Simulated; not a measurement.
# Changed inputs in constrained RPA: RuS2 (1T sheet), part 2 of 2

Aim: hold the target of a cRPA run on RuS2 (1T sheet) and move one thing at a time.

Constrained RPA on PBE, plane waves, PAW.

So far. Step 4 (Changed: 3×3×1 mesh): On the Ru t2g shell, screening brings the on-site interaction from 15.3 eV down to U = 4.17 eV.

### 7. Changed: a hybrid parent, which the program doesn't serve

This step: constrained RPA on HSE06, plane waves, PAW.

input.yaml

```yaml
crystal:
  lattice:
    - [0.0, 2.4490665, 2.4490665]
    - [2.4490665, -2.4490665, 0.0]
    - [17.09949059, 17.09949059, -17.09949059]
  atoms:
    - { symbol: Ru, position: [0.0, 0.0, 0.3192165679] }
    - { symbol: S, position: [0.3333333333, 0.6666666667, 0.362300208] }
    - { symbol: S, position: [0.6666666667, 0.3333333333, 0.2761329277] }
  periodic: [true, true, false]
kpoints:
  mp_grid: { grid: [12, 12, 1] }
hamiltonian:
  xc: hse06
scf:
  occupations: { method: gaussian, width: 0.08 }
  n_extra_bands: 19
  max_iter: 150
  lower_state_search: "off"
output:
  crpa:
    kmesh: [6, 6, 1]
    target_bands: [v8, c1]
    projections:
      - { species: Ru, l: d, shell: 4, orbitals: [dxz, dyz, dxy] }
      - { species: S, l: p, shell: 3 }
```

Command:

```console
$ dft run input.yaml --threads 4 --pin off --max-ram 14745MiB --backend cpu --events-out ev --progress --plain --runs-dir out
```

Numbers of over 12 decimals in the logs are rounded to 6 here.

What it wrote:

```text
Error: output.crpa with hamiltonian.xc: <hybrid> — the cRPA pass is not lent the exchange term, and with exact exchange the velocity is complete only between two filled bands or a filled and an empty one, where its q→0 head needs it between a partly filled band and a filled or an empty one too; use an LDA or GGA functional, or a τ-reading meta-GGA without exact exchange such as r2scan
```

It took 0.02 s on 4 threads of Arm Neoverse V1, shared host; peak memory 0.033 GiB.

The program refused the input before any cycle.

The program's message: “Error: output.crpa with hamiltonian.xc: <hybrid> — the cRPA pass is not lent the exchange term, and with exact exchange the velocity is complete only between two filled bands or a filled and an empty …”

The fault put into this input: a hybrid parent, which the program doesn't serve.

### 8. Changed: strain -1.5%

This step: constrained RPA on PBE, plane waves, PAW.

The cell differs from the one that the last finished run ended in (a 3.464 → 3.412 Å, b 3.464 → 3.412 Å).

Edit input.yaml of step 7 so:

```diff
@@ -2,4 +2,4 @@
   lattice:
-    - [0.0, 2.4490665, 2.4490665]
-    - [2.4490665, -2.4490665, 0.0]
+    - [0.0, 2.4123305025, 2.4123305025]
+    - [2.4123305025, -2.4123305025, 0.0]
     - [17.09949059, 17.09949059, -17.09949059]
@@ -13,3 +13,3 @@
 hamiltonian:
-  xc: hse06
+  xc: pbe
 scf:
@@ -26 +26,8 @@
       - { species: S, l: p, shell: 3 }
+  local_orbitals:
+    kmesh: [12, 12, 1]
+    orbitals:
+      - { species: Ru, l: d, shell: 4, orbitals: [dxz, dyz, dxy] }
+      - { species: S, l: p, shell: 3 }
+    window: { bands: [v8, c1] }
+    seedname: lo
```

What it wrote:

```text
[...]
Crystal: 3 atoms, lattice volume = 298.523 Å³
Basis set: ecut = 420 eV, 5847 PW (Γ)
Bands: 33, of which v1, the nominal top of the filled ones, is band 14 counted from 1 (13 counted from 0)
Symmetry: 12 space group operations
[...]
k-points: 19 of 144
[...]
screened: U = 3.8407 eV, U' = 2.9467 eV, J = 0.3435 eV
      screened, to within: U = 6.3e-3 eV, U' = 6.3e-3 eV, J = 7.0e-4 eV
      bare: V = 11.5403 eV, V' = 9.8823 eV, J = 0.5729 eV
    Site 2, 3P, 3 of 3 p orbitals (Wannier functions 7, 8, 9; wannier90's mr 1, 2, 3):
      screened: U = 3.8407 eV, U' = 2.9467 eV, J = 0.3435 eV
      screened, to within: U = 6.3e-3 eV, U' = 6.3e-3 eV, J = 7.0e-4 eV
      bare: V = 11.5403 eV, V' = 9.8823 eV, J = 0.5729 eV
[...]
[key lines of the parts left out:]
SCF converged after 6 iterations
Free energy (F): -7683.198480 eV
Fermi energy:    -5.510116 eV
```

Run time: 4.5 min. Hardware: 4 threads; peak memory 1.8 GiB.

This step gave:

```yaml
u: 4.063 eV
u_prime_inter_orbital: 3.172 eV
j: 0.4328 eV
bare_v: 15.13 eV
bare_j: 0.6002 eV
stated_bound_on_u: 0.01310 eV
u_over_bare_v: 0.2686
electrons_in_the_window: 16.00
head_of_the_constrained_inverse_dielectric_matrix: 0.6188
least_eigenvalue_of_the_projection_s_overlap: 0.3193
target_functions: 9
bands_in_the_sums: 30
r_m_s_miss_of_the_model_bands: 7.64e-4 eV
width_of_the_target_bands: 6.708 eV
weight_of_the_projected_orbitals_in_the_window: 0.9542
```

On the Ru t2g shell, screening brings the on-site interaction from 15.1 eV down to U = 4.06 eV.

### 9. Changed: strain +3%

The cell differs from the one that the last finished run ended in (a 3.412 → 3.567 Å, b 3.412 → 3.567 Å).

Edit input.yaml of step 8 so:

```diff
@@ -2,4 +2,4 @@
   lattice:
-    - [0.0, 2.4123305025, 2.4123305025]
-    - [2.4123305025, -2.4123305025, 0.0]
+    - [0.0, 2.522538495, 2.522538495]
+    - [2.522538495, -2.522538495, 0.0]
     - [17.09949059, 17.09949059, -17.09949059]
```

What it wrote:

```text
[...]
Crystal: 3 atoms, lattice volume = 326.422 Å³
Basis set: ecut = 420 eV, 6285 PW (Γ)
Bands: 33, of which v1, the nominal top of the filled ones, is band 14 counted from 1 (13 counted from 0)
Symmetry: 12 space group operations
[...]
k-points: 19 of 144
[...]
screened: U = 3.7150 eV, U' = 2.8243 eV, J = 0.3291 eV
      screened, to within: U = 6.1e-3 eV, U' = 6.1e-3 eV, J = 6.6e-4 eV
      bare: V = 11.3935 eV, V' = 9.7163 eV, J = 0.5484 eV
    Site 2, 3P, 3 of 3 p orbitals (Wannier functions 7, 8, 9; wannier90's mr 1, 2, 3):
      screened: U = 3.7150 eV, U' = 2.8243 eV, J = 0.3291 eV
      screened, to within: U = 6.1e-3 eV, U' = 6.1e-3 eV, J = 6.6e-4 eV
      bare: V = 11.3935 eV, V' = 9.7163 eV, J = 0.5484 eV
[...]
[key lines of the parts left out:]
SCF converged after 7 iterations
Free energy (F): -7683.134049 eV
Fermi energy:    -5.761727 eV
```

It took 5.8 min on 4 threads; peak memory 1.9 GiB.

Numbers from this step:

```yaml
u: 3.948 eV
u_prime_inter_orbital: 3.052 eV
j: 0.4354 eV
bare_v: 15.19 eV
bare_j: 0.6045 eV
stated_bound_on_u: 0.01281 eV
u_over_bare_v: 0.2599
electrons_in_the_window: 16.00
head_of_the_constrained_inverse_dielectric_matrix: 0.6138
least_eigenvalue_of_the_projection_s_overlap: 0.3359
target_functions: 9
bands_in_the_sums: 30
r_m_s_miss_of_the_model_bands: 4.52e-4 eV
width_of_the_target_bands: 5.966 eV
weight_of_the_projected_orbitals_in_the_window: 0.9570
```

On the Ru t2g shell, screening brings the on-site interaction from 15.2 eV down to U = 3.95 eV.

### 10. Side by side

Times are wall times on 4 threads of Arm Neoverse V1, shared host, good to a factor of about two.

```csv
run,bare V (eV),U (eV),J (eV),bound on U (eV),width (eV),time
target window,15.15,4.028,0.434,0.0130,6.45,5.1 min
9×9×1 mesh,15.14,4.027,0.433,0.0130,6.45,20 min
3×3×1 mesh,15.26,4.166,0.439,0.0139,6.45,43 s
strain -1.5%,15.13,4.063,0.433,0.0131,6.71,4.5 min
strain +3%,15.19,3.948,0.435,0.0128,5.97,5.8 min
```

### 11. Outcome

```yaml
target_window: U 4.03 eV, J 0.43 eV
9x9x1_mesh: U 4.03 eV, J 0.43 eV
3x3x1_mesh: U 4.17 eV, J 0.44 eV
strain_minus_1p5: U 4.06 eV, J 0.43 eV
strain_plus_3: U 3.95 eV, J 0.44 eV
```

In words: 9×9×1 mesh moves U by −0.001 eV (within the solver's bounds, for the mean over orbitals) at 3.9 times the time. 3×3×1 mesh moves U by +0.14 eV at 0.14 times the time. Strain -1.5% moves U by +0.03 eV. Strain +3% moves U by −0.08 eV. The printed bound covers the solver alone, not the mesh. The parent state is non-magnetic and the interaction static (zero frequency); U depends on the window and the orbitals, so it belongs to this model alone. A window that holds the anion p bands defines a model with explicit ligands; its U belongs to that model and is not the U of DFT+U.

[Paths, hosts, dates, memory and timing lines, banners, echoed tables and standing remarks are left out of the program output.]

[Logs are printed without paths, hosts, clocks, repeated set-up lines and the standing remarks that a program may print on its own settings, such as how far it seeks lower states.]

[Runs of the session that timed out or met a known fault of the program may be left out.]

[Hosts, paths, dates, database ids (printed as entryN), source tags and the programs' standing remarks are cut or masked in the printed files.]
